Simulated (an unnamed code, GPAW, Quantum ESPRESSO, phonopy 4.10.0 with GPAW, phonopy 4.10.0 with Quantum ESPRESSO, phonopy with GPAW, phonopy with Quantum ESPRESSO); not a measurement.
**CaI2 (P-3m1): frozen phonons in the unit cell**

Wanted: relaxed cell and Γ modes of CaI2 (P-3m1), from more than one program.

Program: Quantum ESPRESSO 7.5. Level of theory: DFT LDA, plane waves, GBRV ultrasoft pseudopotentials (first level). Results are calculated unless marked as measured.

## 1. Set-up

The cell holds 3 atoms: 1 Ca and 2 I. Its edges and angles: a = 4.450 Å, b = 4.450 Å, c = 20.000 Å, α = 90.0°, β = 90.0°, γ = 120.0°. Vacuum lies along c.

## 2. A first look

A cheap run with smearing and empty bands tells whether the crystal has a gap, which sets the smearing width and the k meshes later on.

This step: DFT LDA, scalar-relativistic, plane waves, PAW; PAW set soft_1 (unnamed code).

input.yaml reads:

```yaml
crystal:
  lattice:
    - [4.45, 0.0, 0.0]
    - [-2.225, 3.85381, 0.0]
    - [0.0, 0.0, 20.0]
  atoms:
    - { symbol: Ca, position: [0.0, 0.0, 0.5] }
    - { symbol: I, position: [0.333333, 0.666667, 0.5825] }
    - { symbol: I, position: [0.666667, 0.333333, 0.4175] }
kpoints:
  mp_grid: { grid: [6, 6, 1] }
hamiltonian:
  xc: lda
  pseudopotentials: { kind: paw, paw: { folder: soft_1 }, xc_functional: pbe }
scf:
  occupations: { method: gaussian, width: 0.1 }
output:
  forces: true
  stress: true
  eigenvalues: true
```

The run is started by

```bash
$ dft run input.yaml --threads 2 --pin off --max-ram 5120MiB --backend cpu --events-out ev --progress --plain --runs-dir out
```

The runs that follow: the level's own cell, Quantum ESPRESSO LDA; forces on displaced atoms, Quantum ESPRESSO LDA (own cell); from forces to phonons, Quantum ESPRESSO LDA (own cell); relaxing the cell, GPAW LDA; forces on displaced atoms, GPAW LDA (own cell); force constants by phonopy, GPAW LDA (own cell); the two compared: Quantum ESPRESSO LDA GBRV ultrasoft 40 (own cell) and GPAW LDA 500 (own cell); all levels side by side. Settings of the main run: X LDA, P GBRV ultrasoft, cutoff 40 Ry, smearing width 0.002 Ry, 6×6×1 k-mesh, own relaxed cell on, 1×1×1 supercell, displacement 0.01 Å, n displaced cells 3.

Q: Predict the highest and lowest optical mode, Quantum ESPRESSO LDA GBRV ultrasoft 40 (own cell); highest and lowest optical mode, GPAW LDA 500 (own cell); and highest optical zone-centre mode (first level).

With Quantum ESPRESSO LDA the optical modes of CaI2 at the zone centre run from 72 to 233 cm⁻¹, so it is stable at Γ. Each in its own relaxed cell, GPAW LDA 500 misses Quantum ESPRESSO LDA GBRV ultrasoft 40 by 0.11 % of its highest frequency (root mean square). Where modes are paired by rank, a crossing of modes can hide larger changes than these shares show.

* highest and lowest optical mode, Quantum ESPRESSO LDA GBRV ultrasoft 40 (own cell): 233 and 72 cm⁻¹
* highest and lowest optical mode, GPAW LDA 500 (own cell): 233 and 71 cm⁻¹
* highest optical zone-centre mode (no LO-TO term) (first level): 233.0 cm⁻¹

No row of the table has an imaginary mode at the zone centre; other wavevectors were not solved. These are harmonic frequencies at zero temperature: anharmonic shifts and linewidths and thermal expansion are left out. Spin-orbit coupling is left out, which can matter for the heavy elements here. The sheet is repeated along c with vacuum between and no cut of the Coulomb interaction. The unnamed code's run uses PAW files made for PBE under another functional. The sheet was typed on a prototype.

Wall times in the study that this comes from, which may hold more runs than are used here (LDA, CaI2, 3 atoms, k-mesh 6×6×1), on shared hosts:

| program | run | cutoff | supercell | hardware | wall time |
| --- | --- | --- | --- | --- | --- |
| unnamed code | SCF | 420 eV | – | 2 threads of Arm Neoverse V1 | 2.2 s |

[Host names and launcher messages were left out of these logs when they were recorded.]

[Logs are printed without paths, hosts, clocks, repeated set-up lines and the standing remarks that a program may print on its own settings, such as how far it seeks lower states.]

[Hosts, paths, dates, database ids (printed as entryN), source tags and the programs' standing remarks are cut or masked in the printed files.]
